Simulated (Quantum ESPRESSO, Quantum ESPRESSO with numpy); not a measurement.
# Carriers in BaCaS2 (invented, CuAu-ordered zincblende type), part 7 of 7

How do electrons and holes move in BaCaS2 (invented, CuAu-ordered zincblende type)? Find the band edges, their curvature and the transport coefficients against doping.

Quantum ESPRESSO 7.5; DFT PBE, scalar-relativistic, plane waves, SG15 norm-conserving pseudopotentials.

So far. Step 6 (Bands along a path): The path shows an indirect gap of 2.47 eV (valence top at M, conduction bottom at Γ). The least direct gap is 3.01 eV. Step 9 (Curvature at the band edges): The refined gap is 2.469 eV, within a few meV of the value on the ground-state mesh. Spin–orbit coupling is left out, and with these heavy atoms it can move the edges and change the masses.

## Step 10: Boltzmann transport at constant relaxation time

The bands are interpolated by star functions and summed on a fine mesh. With rigid bands and one relaxation time τ, the Seebeck coefficient is free of τ and the conductivities scale with it.

This step: DFT PBE, scalar-relativistic, plane waves, SG15 norm-conserving pseudopotentials (Quantum ESPRESSO with numpy post-processing).

Numbers from this step:

```
hole density-of-states mass at 300 K     : 1.69 m_e, all valleys
electron density-of-states mass at 300 K : 0.406 m_e, all valleys; rough where light
gap used                                 : 2.469 eV
```

Rigid bands, constant relaxation time; rows that the mesh does not resolve are left out; y agrees with x. Transport, by row, the first 40 of 48 rows:

```
T (K)  doping (cm^-3, + holes)  mu - E_VBM (eV)  S x (uV/K)  S z (uV/K)  sigma/tau x (1/(Ω m s))  sigma/tau z (1/(Ω m s))  kappa_e/tau x (W/(m K s))  kappa_e/tau z (W/(m K s))  S² sigma/tau x (W/(m K² s))  S² sigma/tau z (W/(m K² s))  R_H, B along z (cm³/C)  Lorenz number (1e-8 V²/K²)  conductivity mass (m_e)  minority/majority carriers  mean S with tau ~ 1/DOS (uV/K)
  300                 -1.00e21            3.111       -14.7       -36.7                  3.11e19                  3.66e19                    2.45e14                    3.03e14                       6.68e9                      4.92e10                -0.00681                        2.68                    0.857                    3.00e-54                            64.8
  300                 -3.00e20            2.836       -25.8       -26.6                  1.74e19                  1.60e19                    1.23e14                    1.14e14                      1.16e10                      1.13e10                 -0.0207                        2.37                    0.499                    4.10e-49                            -8.1
  300                 -1.00e20            2.652       -57.6       -55.5                  6.53e18                  6.11e18                    4.47e13                    4.19e13                      2.17e10                      1.88e10                 -0.0624                        2.28                    0.441                    1.60e-45                           -35.3
  300                 -3.00e19            2.547      -115.8      -113.1                  2.01e18                  1.95e18                    1.27e13                    1.22e13                      2.70e10                      2.49e10                  -0.208                         2.1                    0.425                    3.00e-43                           -82.4
  300                 -1.00e19            2.493      -190.8      -188.5                  6.77e17                  6.65e17                    4.01e12                    3.86e12                      2.46e10                      2.36e10                  -0.624                        1.96                    0.419                    7.20e-42                          -146.8
  300                 -3.00e18            2.453      -286.3      -284.3                  2.04e17                  2.01e17                    1.17e12                    1.12e12                      1.67e10                      1.63e10                   -2.08                        1.89                    0.416                    1.10e-40                          -237.2
  300                 -1.00e18            2.422      -378.4      -376.6                  6.81e16                  6.72e16                    3.85e11                    3.71e11                       9.76e9                       9.53e9                   -6.24                        1.87                    0.416                    1.10e-39                          -327.7
  300                 -1.00e17            2.361      -575.7      -573.9                  6.82e15                  6.72e15                    3.83e10                    3.69e10                       2.26e9                       2.21e9                   -62.4                        1.86                    0.415                    1.20e-37                          -524.2
  300                  1.00e17           0.1632       756.2       756.9                  1.18e15                  2.93e15                     6.46e9                    1.59e10                       6.74e8                       1.68e9                    62.5                        1.82                      1.6                    1.20e-37                             705
  300                  1.00e18           0.1035       557.9       558.6                  1.18e16                  2.93e16                    6.46e10                    1.59e11                       3.67e9                       9.15e9                    6.25                        1.82                      1.6                    1.20e-39                           506.8
  300                  3.00e18           0.0748       463.6       464.3                  3.53e16                  8.79e16                    1.94e11                    4.77e11                       7.59e9                      1.89e10                    2.08                        1.82                      1.6                    1.30e-40                           412.5
  300                  1.00e19           0.0426       360.9       361.6                  1.17e17                  2.92e17                    6.50e11                    1.60e12                      1.53e10                      3.82e10                   0.625                        1.83                      1.6                    1.10e-41                           310.3
  300                  3.00e19            0.011       269.3       269.9                  3.50e17                  8.72e17                    1.97e12                    4.83e12                      2.54e10                      6.35e10                   0.208                        1.86                     1.61                    1.10e-42                           219.9
  300                  1.00e20          -0.0307       175.8       175.9                  1.14e18                  2.85e18                    6.74e12                    1.65e13                      3.52e10                      8.81e10                  0.0624                        1.95                     1.65                    6.70e-44                           129.3
  300                  3.00e20           -0.086       105.9       104.1                  3.22e18                  8.08e18                    2.08e13                    5.00e13                      3.62e10                      8.75e10                  0.0207                         2.1                     1.75                    2.60e-45                            64.2
  300                  1.00e21          -0.1886        56.1        48.5                  9.51e18                  2.26e19                    6.55e13                    1.49e14                      2.99e10                      5.31e10                 0.00596                        2.24                     2.03                    1.50e-47                            18.9
  600                 -1.00e21            3.078       -39.7       -69.6                  3.10e19                  3.63e19                    5.52e14                    6.79e14                      4.90e10                      1.76e11                -0.00719                        3.02                     0.86                    2.40e-27                            60.3
  600                 -3.00e20            2.826         -51       -55.2                  1.68e19                  1.55e19                    2.22e14                    2.23e14                      4.36e10                      4.74e10                  -0.021                        2.27                    0.517                    1.00e-24                           -16.2
  600                 -1.00e20            2.639      -105.7      -103.8                  6.37e18                  5.94e18                    7.81e13                    7.44e13                      7.11e10                      6.40e10                 -0.0626                        2.06                    0.453                    1.20e-22                           -69.3
  600                 -3.00e19             2.52      -187.6      -184.4                  1.97e18                  1.88e18                    2.26e13                    2.15e13                      6.94e10                      6.38e10                  -0.208                        1.91                    0.436                    3.90e-21                            -144
  600                 -1.00e19            2.445      -274.6      -271.2                  6.62e17                  6.36e17                    7.38e12                    7.01e12                      4.99e10                      4.68e10                  -0.625                        1.85                    0.431                    5.00e-20                          -226.6
  600                 -3.00e18            2.376      -375.4        -372                  1.99e17                  1.92e17                    2.19e12                    2.08e12                      2.81e10                      2.66e10                   -2.08                        1.82                    0.429                    6.20e-19                          -325.4
  600                 -1.00e18            2.318      -469.2      -465.8                  6.65e16                  6.41e16                    7.28e11                    6.91e11                      1.46e10                      1.39e10                   -6.25                        1.82                    0.429                    5.80e-18                          -418.6
  600                 -1.00e17            2.198      -667.2      -663.8                  6.65e15                  6.42e15                    7.27e10                    6.90e10                       2.96e9                       2.83e9                   -62.5                        1.81                    0.429                    5.90e-16                          -616.4
  600                  1.00e17           0.3848       854.5       846.4                  1.05e15                  2.57e15                    1.18e10                    2.40e10                       7.69e8                       1.84e9                    62.4                        1.69                     1.81                    5.90e-16                           791.6
  600                  1.00e18           0.2656       656.2       648.1                  1.05e16                  2.57e16                    1.18e11                    2.40e11                       4.53e9                      1.08e10                    6.24                        1.69                     1.81                    5.90e-18                           593.2
  600                  3.00e18           0.2086       561.6       553.5                  3.16e16                  7.71e16                    3.53e11                    7.19e11                       9.96e9                      2.36e10                    2.08                        1.69                     1.81                    6.50e-19                           498.7
  600                  1.00e19           0.1457       458.3       450.1                  1.05e17                  2.57e17                    1.18e12                    2.39e12                      2.21e10                      5.20e10                   0.624                         1.7                     1.81                    5.80e-20                           395.4
  600                  3.00e19            0.087       364.9       356.4                  3.14e17                  7.66e17                    3.54e12                    7.17e12                      4.18e10                      9.73e10                   0.208                         1.7                     1.82                    6.20e-21                           302.1
  600                  1.00e20           0.0181       265.5       255.9                  1.03e18                  2.50e18                    1.18e13                    2.37e13                      7.26e10                      1.64e11                  0.0622                        1.73                     1.85                    4.90e-22                           202.8
  600                  3.00e20          -0.0564       182.1       169.7                  2.97e18                  7.13e18                    3.55e13                    6.89e13                      9.84e10                      2.05e11                  0.0206                        1.78                     1.94                    3.90e-23                           119.4
  600                  1.00e21           -0.169       108.9        86.9                  8.83e18                  1.98e19                    1.14e14                    1.94e14                      1.05e11                      1.49e11                 0.00599                        1.88                     2.26                    1.30e-24                            42.1
  900                 -1.00e21            3.032       -69.3      -100.7                  3.02e19                  3.50e19                    8.37e14                    1.00e15                      1.45e11                      3.55e11                -0.00766                        3.12                    0.886                    3.80e-18                            45.3
  900                 -3.00e20              2.8       -81.7       -94.1                  1.54e19                  1.47e19                    3.13e14                    3.55e14                      1.03e11                      1.30e11                 -0.0221                        2.39                    0.557                    2.50e-16                             -28
  900                 -1.00e20            2.614      -144.6        -147                  6.02e18                  5.65e18                    1.05e14                    1.10e14                      1.26e11                      1.22e11                 -0.0638                        2.02                    0.478                    8.20e-15                           -97.3
  900                 -3.00e19            2.476        -235      -234.7                  1.88e18                  1.78e18                    3.10e13                    3.16e13                      1.04e11                      9.82e10                  -0.211                        1.87                    0.457                    1.60e-13                          -185.1
  900                 -1.00e19            2.377      -325.4      -324.4                  6.35e17                  6.03e17                    1.02e13                    1.03e13                      6.72e10                      6.35e10                  -0.632                        1.83                    0.451                    1.80e-12                          -273.8
  900                 -3.00e18            2.278      -427.6      -426.4                  1.91e17                  1.82e17                    3.05e12                    3.08e12                      3.50e10                      3.31e10                    -2.1                        1.81                    0.449                    2.10e-11                          -375.2
  900                 -1.00e18            2.192      -521.8      -520.6                  6.38e16                  6.07e16                    1.02e12                    1.03e12                      1.74e10                      1.65e10                   -6.31                         1.8                    0.449                    1.90e-10                          -469.2
  900                 -1.00e17            2.012        -720      -718.8                  6.38e15                  6.08e15                    1.02e11                    1.03e11                       3.31e9                       3.14e9                   -63.1                         1.8                    0.449                     1.90e-8                          -667.3
```

Mean of the diagonal. The Seebeck coefficient by p-type doping:

```csv
p-type doping (cm^-3),300 K (μV/K),600 K (μV/K),900 K (μV/K)
1.0e17,756,852,911
1.0e18,558,654,713
3.0e18,464,559,618
1.0e19,361,456,515
3.0e19,270,362,421
1.0e20,176,262,319
3.0e20,105,178,230
1.0e21,53.6,102,144
```

The density of states has structure finer than the step of the table below, so its rows give means over 0.2 eV, whole bins alone (the curve runs from -1.5 to 3.96 eV). Peaks (eV: height): -1.20: 11.5, -0.96: 19.3, -0.84: 12.2, -0.54: 17.2, 3.30: 7.55.

The density of states by energy, zero at the valence-band maximum; means over each step:

```
energy (eV)  density of states (states/eV/cell)
       -1.4                                5.71
       -1.2                                8.12
       -1.0                                11.5
       -0.8                                8.63
       -0.6                                13.3
       -0.4                                5.20
       -0.2                                1.42
        0.0                               0.242
        0.2                                   0
        0.4                                   0
        0.6                                   0
        0.8                                   0
        1.0                                   0
        1.2                                   0
        1.4                                   0
        1.6                                   0
        1.8                                   0
        2.0                                   0
        2.2                                   0
        2.4                             0.00495
        2.6                              0.0978
        2.8                               0.186
        3.0                               0.329
        3.2                                2.65
        3.4                                4.77
        3.6                                4.17
        3.8                                5.38
```

Settings: bands on 12×12×10 points, 1098 star functions (5 a point), sums on 72×72×55; no shift of the gap.

The thermal density-of-states mass of electrons, 0.41 mₑ, agrees with 0.40 mₑ from the curvature and the valley count.

## Step 11: Summary of results

```yaml
gap: 2.469 eV, indirect
valence_band_maximum: M
conduction_band_minimum: Γ
electron_masses_m: 0.391, 0.391, 0.402
hole_masses_m: 0.888, 2.17, 2.17
seebeck_coefficient_at_300_k_n_type_1e19_cm_minus3_x_y_z: -191, -191, -188 µV/K
seebeck_coefficient_at_300_k_p_type_1e19_cm_minus3_x_y_z: 361, 361, 362 µV/K
```

In words: BaCaS2 (invented, CuAu-ordered zincblende type) has an indirect gap of 2.47 eV at this level, from M to Γ, with conductivity masses of 0.40 mₑ (from the curvature) for electrons and 1.5 mₑ for holes. The conduction valley is nearly isotropic. At 1e20 cm⁻³ and 300 K the power factor over τ is larger for holes, by a factor of 2.5; equal relaxation times are assumed, which favours heavy bands. Between 1e17 and 1e18 cm⁻³ the Seebeck coefficient of holes falls by 198 µV/K, the (k/e) ln 10 = 198 µV/K a decade of a non-degenerate gas. Semilocal functionals usually give gaps that are too small, and light masses that are too light along with them. Spin–orbit coupling is left out, which can shift and split bands of the heavier elements. The structure was built on a prototype and is not known to exist; its stability against other structures was not tested.

Wall times in the study that this comes from, which may hold more runs than are used here (Quantum ESPRESSO's pw.x, PBE, BaCaS2, 4 atoms, cutoff 60 Ry), all on 4 MPI ranks of Intel Xeon Platinum 8375C at 2.90GHz (Ice Lake), shared host:

| run | k-mesh | dense mesh | runs | wall time |
| --- | --- | --- | --- | --- |
| SCF | 4×4×4 | – | 1 | 13 s |
| cell relaxation | 6×6×4 | – | 1 | 6.5 min |
| SCF | 6×6×4 | – | 1 | 29 s |
| states at fixed density | 12×12×10 | 12×12×10 | 1 | 2.6 min |
| bands at fixed density | – | – | 4 | 19 s to 4.5 min each |

Each time is that of one step. Some steps read the files of earlier runs, which need not all be listed here.

[Launcher and loader lines and one remark on files are left out of these logs.]

[Logs are printed without paths, hosts, clocks, repeated set-up lines and the standing remarks that a program may print on its own settings, such as how far it seeks lower states.]

[Hosts, paths, dates, database ids (printed as entryN), source tags and the programs' standing remarks are cut or masked in the printed files.]
